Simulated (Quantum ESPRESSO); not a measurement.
# Carriers in LaSb (invented, zincblende type), part 4 of 7

How do electrons and holes move in LaSb (invented, zincblende type)? Find the band edges, their curvature and the transport coefficients against doping.

Quantum ESPRESSO 7.5; DFT PBE, scalar-relativistic, plane waves, GBRV ultrasoft pseudopotentials.

So far, gap on the ground-state mesh (eV): step 2 (a first look on a coarse mesh) 1.28; step 3 (relaxation) 1.33. The relaxed cell has a = 7.279 Å (conventional setting).

## Step 5: Bands over the whole zone

Transport needs the bands over the whole zone. They are solved at fixed density on 16×16×16 points, with empty bands.

nscf.in reads:

```
 &control
  verbosity = 'high'
    calculation='nscf',
    prefix='x',
    outdir='./tmp',
    pseudo_dir='./pseudo',
 /
 &system
  nbnd = 21
    ibrav=0,
    nat=2,
    ntyp=2,
    ecutwfc=40.0,
    ecutrho=240.0,
    occupations='fixed',
 /
 &electrons
  diago_full_acc = .true.
  diago_thr_init = 1.0d-9
    conv_thr=1.0d-12,
    mixing_beta=0.7,
    electron_maxstep=100,
 /
ATOMIC_SPECIES
 La    138.9055  La.upf
 Sb    121.7600  Sb.upf
CELL_PARAMETERS angstrom
     0.000000000    3.639672518    3.639672518
     3.639672518    0.000000000    3.639672518
     3.639672518    3.639672518    0.000000000
ATOMIC_POSITIONS crystal
 La     0.000000000   0.000000000   0.000000000
 Sb     0.250000000   0.250000000   0.250000000
K_POINTS automatic
 16 16 16 0 0 0
```

Started as:

```console
OMP_NUM_THREADS=1 mpirun -n 4 pw.x -nk 4 -in nscf.in > nscf.out
```

The log of the run:

```text
[banner, memory and clock lines left out]
Program PWSCF v.7.5

     Atomic positions and unit cell read from directory:
     ./tmp/x.save/

     Message from routine setup:
     using ibrav=0 with symmetry is DISCOURAGED, use correct ibrav instead

     G-vector sticks info

     bravais-lattice index     =            0
     lattice parameter (alat)  =       9.7269  a.u.
     unit-cell volume          =     650.7490 (a.u.)^3
     number of atoms/cell      =            2
     number of atomic types    =            2
     number of electrons       =        26.00
     number of Kohn-Sham states=           21
     kinetic-energy cutoff     =      40.0000  Ry
     charge density cutoff     =     240.0000  Ry
     Exchange-correlation=  SLA  PW   PBX  PBC
                           (   1   4   3   4   0   0   0)

     celldm(1)=   9.726939  celldm(2)=   0.000000  celldm(3)=   0.000000
     celldm(4)=   0.000000  celldm(5)=   0.000000  celldm(6)=   0.000000

     crystal axes: (cart. coord. in units of alat)
               a(1) = (   0.000000   0.707107   0.707107 )
               a(2) = (   0.707107   0.000000   0.707107 )
               a(3) = (   0.707107   0.707107   0.000000 )

     reciprocal axes: (cart. coord. in units 2 pi/alat)
               b(1) = ( -0.707107  0.707107  0.707107 )
               b(2) = (  0.707107 -0.707107  0.707107 )
               b(3) = (  0.707107  0.707107 -0.707107 )

     PseudoPot. # 1 for La read from file:
     ./pseudo/La.upf
     Pseudo is Ultrasoft + core correction, Zval = 11.0
     Using radial grid of  995 points,  8 beta functions with:
                l(1) =   0
                l(2) =   0
                l(3) =   1
                l(4) =   1
                l(5) =   2
                l(6) =   2
                l(7) =   3
                l(8) =   3
     Q(r) pseudized with  8 coefficients,  rinner =    1.700   1.700   1.700
                                                       1.700   1.700   1.700
                                                       1.700

     PseudoPot. # 2 for Sb read from file:
     ./pseudo/Sb.upf
     Pseudo is Ultrasoft + core correction, Zval = 15.0
     Using radial grid of  891 points,  6 beta functions with:
                l(1) =   0
                l(2) =   0
                l(3) =   1
                l(4) =   1
                l(5) =   2
                l(6) =   2
     Q(r) pseudized with  8 coefficients,  rinner =    1.350   1.350   1.350
                                                       1.350   1.350

     atomic species   valence    mass     pseudopotential
     La               11.00   138.90550     La( 1.00)
     Sb               15.00   121.76000     Sb( 1.00)

     24 Sym. Ops. (no inversion) found

   Cartesian axes

     site n.     atom                  positions (alat units)
         1        La     tau(   1) = (   0.0000000   0.0000000   0.0000000  )
         2        Sb     tau(   2) = (   0.3535534   0.3535534   0.3535534  )

   Crystallographic axes

     site n.     atom                  positions (cryst. coord.)
         1        La     tau(   1) = (  0.0000000  0.0000000  0.0000000  )
         2        Sb     tau(   2) = (  0.2500000  0.2500000  0.2500000  )

     number of k points=   145
                       cart. coord. in units 2pi/alat
        k(    1) = (   0.0000000   0.0000000   0.0000000), wk =   0.0004883
        k(    2) = (   0.0441942   0.0441942  -0.0441942), wk =   0.0039062
        k(    3) = (   0.0883883   0.0883883  -0.0883883), wk =   0.0039062
        k(    4) = (   0.1325825   0.1325825  -0.1325825), wk =   0.0039062
        k(    5) = (   0.1767767   0.1767767  -0.1767767), wk =   0.0039062
        k(    6) = (   0.2209709   0.2209709  -0.2209709), wk =   0.0039062
        [...]

                       cryst. coord.
        k(    1) = (   0.0000000   0.0000000   0.0000000), wk =   0.0004883
        k(    2) = (   0.0000000   0.0000000   0.0625000), wk =   0.0039062
        k(    3) = (   0.0000000   0.0000000   0.1250000), wk =   0.0039062
        k(    4) = (   0.0000000   0.0000000   0.1875000), wk =   0.0039062
        k(    5) = (   0.0000000   0.0000000   0.2500000), wk =   0.0039062
        k(    6) = (  -0.0000000  -0.0000000   0.3125000), wk =   0.0039062
        [...]

     Dense  grid:    40821 G-vectors     FFT dimensions: (  48,  48,  48)

     Smooth grid:    22219 G-vectors     FFT dimensions: (  40,  40,  40)

     Dynamical RAM for                 wfc:       0.89 MB

     Dynamical RAM for     wfc (w. buffer):       0.89 MB

     Dynamical RAM for           str. fact:       1.25 MB

     Dynamical RAM for           local pot:       0.00 MB

     Dynamical RAM for          nlocal pot:       2.12 MB

     Dynamical RAM for                qrad:       5.97 MB

     Dynamical RAM for          rho,v,vnew:       4.40 MB

     Dynamical RAM for           G-vectors:       2.51 MB

     Dynamical RAM for          h,s,v(r/c):       0.08 MB

     Dynamical RAM for          <psi|beta>:       0.02 MB

     Dynamical RAM for                 psi:       1.78 MB

     Dynamical RAM for                hpsi:       1.78 MB

     Dynamical RAM for                spsi:       1.78 MB

     Dynamical RAM for      wfcinit/wfcrot:       1.79 MB

     Dynamical RAM for           addusdens:      87.05 MB

     Check: negative core charge=   -0.000004

     The potential is recalculated from file :
     ./tmp/x.save/charge-density

     negative rho (up, down):  5.119E-02 0.000E+00
     Starting wfcs are   29 randomized atomic wfcs

     Band Structure Calculation
     Davidson diagonalization with overlap

     Computing kpt #:     1  of    37 on this pool

     Computing kpt #:     2  of    37 on this pool

     Computing kpt #:     3  of    37 on this pool

     Computing kpt #:     4  of    37 on this pool

     Computing kpt #:     5  of    37 on this pool

     Computing kpt #:     6  of    37 on this pool

     Computing kpt #:     7  of    37 on this pool

     Computing kpt #:     8  of    37 on this pool

     Computing kpt #:     9  of    37 on this pool

     Computing kpt #:    10  of    37 on this pool

     Computing kpt #:    11  of    37 on this pool

     Computing kpt #:    12  of    37 on this pool

     Computing kpt #:    13  of    37 on this pool

     Computing kpt #:    14  of    37 on this pool

     Computing kpt #:    15  of    37 on this pool

     Computing kpt #:    16  of    37 on this pool

[...]
Computing kpt #:    30  of    37 on this pool

     Computing kpt #:    31  of    37 on this pool

     Computing kpt #:    32  of    37 on this pool

     Computing kpt #:    33  of    37 on this pool

     Computing kpt #:    34  of    37 on this pool

     Computing kpt #:    35  of    37 on this pool

     Computing kpt #:    36  of    37 on this pool

     Computing kpt #:    37  of    37 on this pool

     ethr =  1.00E-09,  avg # of iterations = 45.4

     End of band structure calculation

          k = 0.0000 0.0000 0.0000 (  2733 PWs)   bands (ev):

   -27.0885 -21.4201 -21.4201 -21.4201 -21.4035 -21.4035 -10.6952 -10.6952
   -10.6952  -2.2620   4.6224   4.6224   4.6224   7.2166   7.8584   7.8584
     7.8584   7.9422   7.9422   7.9422   8.0129

          k = 0.0442 0.0442-0.0442 (  2737 PWs)   bands (ev):

   -27.0885 -21.4201 -21.4201 -21.4199 -21.4035 -21.4035 -10.7001 -10.6959
   -10.6959  -2.2453   4.5833   4.6358   4.6358   7.2726   7.8436   7.8436
     7.8565   7.9301   7.9301   7.9424   8.0258

          k = 0.0884 0.0884-0.0884 (  2755 PWs)   bands (ev):

   -27.0882 -21.4200 -21.4200 -21.4193 -21.4035 -21.4035 -10.7139 -10.6977
   -10.6977  -2.1977   4.4893   4.6737   4.6737   7.4020   7.8009   7.8009
     7.8515   7.9182   7.9182   7.9428   8.0488

          k = 0.1326 0.1326-0.1326 (  2767 PWs)   bands (ev):

   -27.0878 -21.4199 -21.4199 -21.4184 -21.4035 -21.4035 -10.7344 -10.7004
   -10.7004  -2.1269   4.3865   4.7289   4.7289   7.5308   7.7525   7.7525
     7.8451   7.9148   7.9148   7.9436   8.0760

     [... levels at further points cut ...]
          k =-0.7071 0.3536 0.0000 (  2780 PWs)   bands (ev):

   -27.0853 -21.4190 -21.4187 -21.4132 -21.4036 -21.4033 -10.8108 -10.7496
   -10.7356  -1.6825   4.5320   4.5956   5.5407   6.8491   7.6977   7.7931
     7.8445   7.8904   7.9407   8.0091   8.0345

     highest occupied, lowest unoccupied level (ev):     5.5407    6.8491

     XML data file, pseudopotentials, collected wavefunctions
```

It took 22 s on 4 MPI ranks of AMD EPYC 7R13 (Zen 3), shared host; peak memory 0.15 GiB.

This step gave:

- gap on the band mesh: 1.308 eV

## Step 6: Bands along a path

Eigenvalues along a path through the zone show the dispersion between the points of the mesh.

A path through the symmetry points, for the eye.

bands.in, as its differences from nscf.in of step 5:

```diff
@@ -2,3 +2,3 @@
   verbosity = 'high'
-    calculation='nscf',
+    calculation='bands',
     prefix='x',
@@ -33,3 +33,12 @@
  Sb     0.250000000   0.250000000   0.250000000
-K_POINTS automatic
- 16 16 16 0 0 0
+K_POINTS crystal
+ 50
+   0.000000000  0.000000000  0.000000000 1
+  -0.062500000 -0.062500000  0.000000000 1
+  -0.125000000 -0.125000000  0.000000000 1
+  -0.187500000 -0.187500000  0.000000000 1
+  -0.250000000 -0.250000000  0.000000000 1
+  -0.312500000 -0.312500000  0.000000000 1
+  -0.375000000 -0.375000000  0.000000000 1
+  -0.437500000 -0.437500000  0.000000000 1
+      [... 42 more points cut here ...]
```

Started as:

```console
OMP_NUM_THREADS=1 mpirun -n 4 pw.x -nk 4 -in bands.in > bands.out
```

The log of the run:

```text
[banner, memory and clock lines left out]
Program PWSCF v.7.5

     Atomic positions and unit cell read from directory:
     ./tmp/x.save/

     Message from routine setup:
     using ibrav=0 with symmetry is DISCOURAGED, use correct ibrav instead

     G-vector sticks info

     bravais-lattice index     =            0
     lattice parameter (alat)  =       9.7269  a.u.
     unit-cell volume          =     650.7490 (a.u.)^3
     number of atoms/cell      =            2
     number of atomic types    =            2
     number of electrons       =        26.00
     number of Kohn-Sham states=           21
     kinetic-energy cutoff     =      40.0000  Ry
     charge density cutoff     =     240.0000  Ry
     Exchange-correlation=  SLA  PW   PBX  PBC
                           (   1   4   3   4   0   0   0)

     celldm(1)=   9.726939  celldm(2)=   0.000000  celldm(3)=   0.000000
     celldm(4)=   0.000000  celldm(5)=   0.000000  celldm(6)=   0.000000

     crystal axes: (cart. coord. in units of alat)
               a(1) = (   0.000000   0.707107   0.707107 )
               a(2) = (   0.707107   0.000000   0.707107 )
               a(3) = (   0.707107   0.707107   0.000000 )

     reciprocal axes: (cart. coord. in units 2 pi/alat)
               b(1) = ( -0.707107  0.707107  0.707107 )
               b(2) = (  0.707107 -0.707107  0.707107 )
               b(3) = (  0.707107  0.707107 -0.707107 )

     PseudoPot. # 1 for La read from file:
     ./pseudo/La.upf
     Pseudo is Ultrasoft + core correction, Zval = 11.0
     Using radial grid of  995 points,  8 beta functions with:
                l(1) =   0
                l(2) =   0
                l(3) =   1
                l(4) =   1
                l(5) =   2
                l(6) =   2
                l(7) =   3
                l(8) =   3
     Q(r) pseudized with  8 coefficients,  rinner =    1.700   1.700   1.700
                                                       1.700   1.700   1.700
                                                       1.700

     PseudoPot. # 2 for Sb read from file:
     ./pseudo/Sb.upf
     Pseudo is Ultrasoft + core correction, Zval = 15.0
     Using radial grid of  891 points,  6 beta functions with:
                l(1) =   0
                l(2) =   0
                l(3) =   1
                l(4) =   1
                l(5) =   2
                l(6) =   2
     Q(r) pseudized with  8 coefficients,  rinner =    1.350   1.350   1.350
                                                       1.350   1.350

     atomic species   valence    mass     pseudopotential
     La               11.00   138.90550     La( 1.00)
     Sb               15.00   121.76000     Sb( 1.00)

     24 Sym. Ops. (no inversion) found

   Cartesian axes

     site n.     atom                  positions (alat units)
         1        La     tau(   1) = (   0.0000000   0.0000000   0.0000000  )
         2        Sb     tau(   2) = (   0.3535534   0.3535534   0.3535534  )

   Crystallographic axes

     site n.     atom                  positions (cryst. coord.)
         1        La     tau(   1) = (  0.0000000  0.0000000  0.0000000  )
         2        Sb     tau(   2) = (  0.2500000  0.2500000  0.2500000  )

     number of k points=    50
                       cart. coord. in units 2pi/alat
        k(    1) = (   0.0000000   0.0000000   0.0000000), wk =   0.0400000
        k(    2) = (   0.0000000   0.0000000  -0.0883883), wk =   0.0400000
        k(    3) = (   0.0000000   0.0000000  -0.1767767), wk =   0.0400000
        k(    4) = (  -0.0000000  -0.0000000  -0.2651650), wk =   0.0400000
        k(    5) = (   0.0000000   0.0000000  -0.3535534), wk =   0.0400000
        k(    6) = (   0.0000000   0.0000000  -0.4419417), wk =   0.0400000
        [...]

                       cryst. coord.
        k(    1) = (   0.0000000   0.0000000   0.0000000), wk =   0.0400000
        k(    2) = (  -0.0625000  -0.0625000   0.0000000), wk =   0.0400000
        k(    3) = (  -0.1250000  -0.1250000   0.0000000), wk =   0.0400000
        k(    4) = (  -0.1875000  -0.1875000  -0.0000000), wk =   0.0400000
        k(    5) = (  -0.2500000  -0.2500000   0.0000000), wk =   0.0400000
        k(    6) = (  -0.3125000  -0.3125000   0.0000000), wk =   0.0400000
        [...]

     Dense  grid:    40821 G-vectors     FFT dimensions: (  48,  48,  48)

     Smooth grid:    22219 G-vectors     FFT dimensions: (  40,  40,  40)

     Dynamical RAM for                 wfc:       0.89 MB

     Dynamical RAM for     wfc (w. buffer):       0.89 MB

     Dynamical RAM for           str. fact:       1.25 MB

     Dynamical RAM for           local pot:       0.00 MB

     Dynamical RAM for          nlocal pot:       2.12 MB

     Dynamical RAM for                qrad:       5.97 MB

     Dynamical RAM for          rho,v,vnew:       4.40 MB

     Dynamical RAM for           G-vectors:       2.51 MB

     Dynamical RAM for          h,s,v(r/c):       0.08 MB

     Dynamical RAM for          <psi|beta>:       0.02 MB

     Dynamical RAM for                 psi:       1.78 MB

     Dynamical RAM for                hpsi:       1.78 MB

     Dynamical RAM for                spsi:       1.78 MB

     Dynamical RAM for      wfcinit/wfcrot:       1.79 MB

     Dynamical RAM for           addusdens:      87.05 MB

     Check: negative core charge=   -0.000004

     The potential is recalculated from file :
     ./tmp/x.save/charge-density

     negative rho (up, down):  5.119E-02 0.000E+00
     Starting wfcs are   29 randomized atomic wfcs

     Band Structure Calculation
     Davidson diagonalization with overlap

     Computing kpt #:     1  of    13 on this pool

     Computing kpt #:     2  of    13 on this pool

     Computing kpt #:     3  of    13 on this pool

     Computing kpt #:     4  of    13 on this pool

     Computing kpt #:     5  of    13 on this pool

     Computing kpt #:     6  of    13 on this pool

     Computing kpt #:     7  of    13 on this pool

     Computing kpt #:     8  of    13 on this pool

     Computing kpt #:     9  of    13 on this pool

     Computing kpt #:    10  of    13 on this pool

     Computing kpt #:    11  of    13 on this pool

     Computing kpt #:    12  of    13 on this pool

     Computing kpt #:    13  of    13 on this pool

     ethr =  1.00E-09,  avg # of iterations = 44.4

     End of band structure calculation

          k = 0.0000 0.0000 0.0000 (  2733 PWs)   bands (ev):

   -27.0885 -21.4201 -21.4201 -21.4201 -21.4035 -21.4035 -10.6952 -10.6952
   -10.6952  -2.2620   4.6224   4.6224   4.6224   7.2166   7.8584   7.8584
     7.8584   7.9422   7.9422   7.9422   8.0129

          k = 0.0000 0.0000-0.0884 (  2737 PWs)   bands (ev):

   -27.0884 -21.4200 -21.4200 -21.4198 -21.4035 -21.4034 -10.7004 -10.6968
   -10.6968  -2.2397   4.5594   4.6464   4.6464   7.2900   7.8084   7.8612
     7.8612   7.9129   7.9440   7.9440   7.9946

          k = 0.0000 0.0000-0.1768 (  2766 PWs)   bands (ev):

   -27.0881 -21.4199 -21.4199 -21.4191 -21.4035 -21.4034 -10.7149 -10.7011
   -10.7011  -2.1762   4.4067   4.7174   4.7174   7.4433   7.6557   7.8680
     7.8680   7.8778   7.9495   7.9495   7.9748

          k =-0.0000-0.0000-0.2652 (  2778 PWs)   bands (ev):

   -27.0875 -21.4197 -21.4197 -21.4181 -21.4036 -21.4034 -10.7364 -10.7076
   -10.7076  -2.0813   4.2302   4.8324   4.8324   7.3875   7.6324   7.8522
     7.8753   7.8753   7.9588   7.9588   7.9659

     [... levels at further points cut ...]
          k = 0.0000 0.0000-0.7071 (  2778 PWs)   bands (ev):

   -27.0853 -21.4187 -21.4187 -21.4135 -21.4038 -21.4031 -10.8248 -10.7352
   -10.7352  -1.6826   3.8621   5.5202   5.5202   6.9193   7.7104   7.8122
     7.8577   7.8577   7.9605   7.9979   7.9979

     XML data file, pseudopotentials, collected wavefunctions
```

It took 8.8 s on 4 MPI ranks; peak memory 0.15 GiB.

Electronic bands along the path, in eV, zero at the Fermi or highest occupied level of the dense run; v1 is the highest filled band, c1 the lowest empty one:

```
    point     v3     v2     v1    c1    c2    c3    c4
        Γ  -0.92  -0.92  -0.92  1.68  2.32  2.32  2.32
  halfway  -1.46  -0.56  -0.56  1.63  2.18  2.29  2.34
        X  -1.68  -0.02  -0.02  1.38  2.17  2.27  2.32
  halfway  -1.58  -0.14  -0.07  1.36  2.18  2.26  2.32
        U  -1.34  -0.44  -0.21  1.36  2.22  2.23  2.32
jump to K  -1.34  -0.44  -0.21  1.36  2.22  2.23  2.32
  halfway  -1.25  -0.72  -0.68  2.03  2.10  2.23  2.31
        Γ  -0.92  -0.92  -0.92  1.68  2.32  2.32  2.32
  halfway  -1.23  -0.75  -0.75  2.07  2.18  2.18  2.30
        L  -1.21  -0.61  -0.61  2.12  2.21  2.22  2.22
  halfway  -1.08  -0.82  -0.37  1.74  2.18  2.25  2.29
        W  -1.01  -0.94   0.00  1.31  2.16  2.25  2.30
  halfway  -1.49  -0.34  -0.01  1.34  2.16  2.26  2.31
        X  -1.68  -0.02  -0.02  1.38  2.17  2.27  2.32
```

The path shows a direct gap of 1.31 eV (valence top at W, conduction bottom at W).

[end of part 4 of 7]

[Launcher and loader lines and one remark on files are left out of these logs.]

[Logs are printed without paths, hosts, clocks, repeated set-up lines and the standing remarks that a program may print on its own settings, such as how far it seeks lower states.]

[Hosts, paths, dates, database ids (printed as entryN), source tags and the programs' standing remarks are cut or masked in the printed files.]
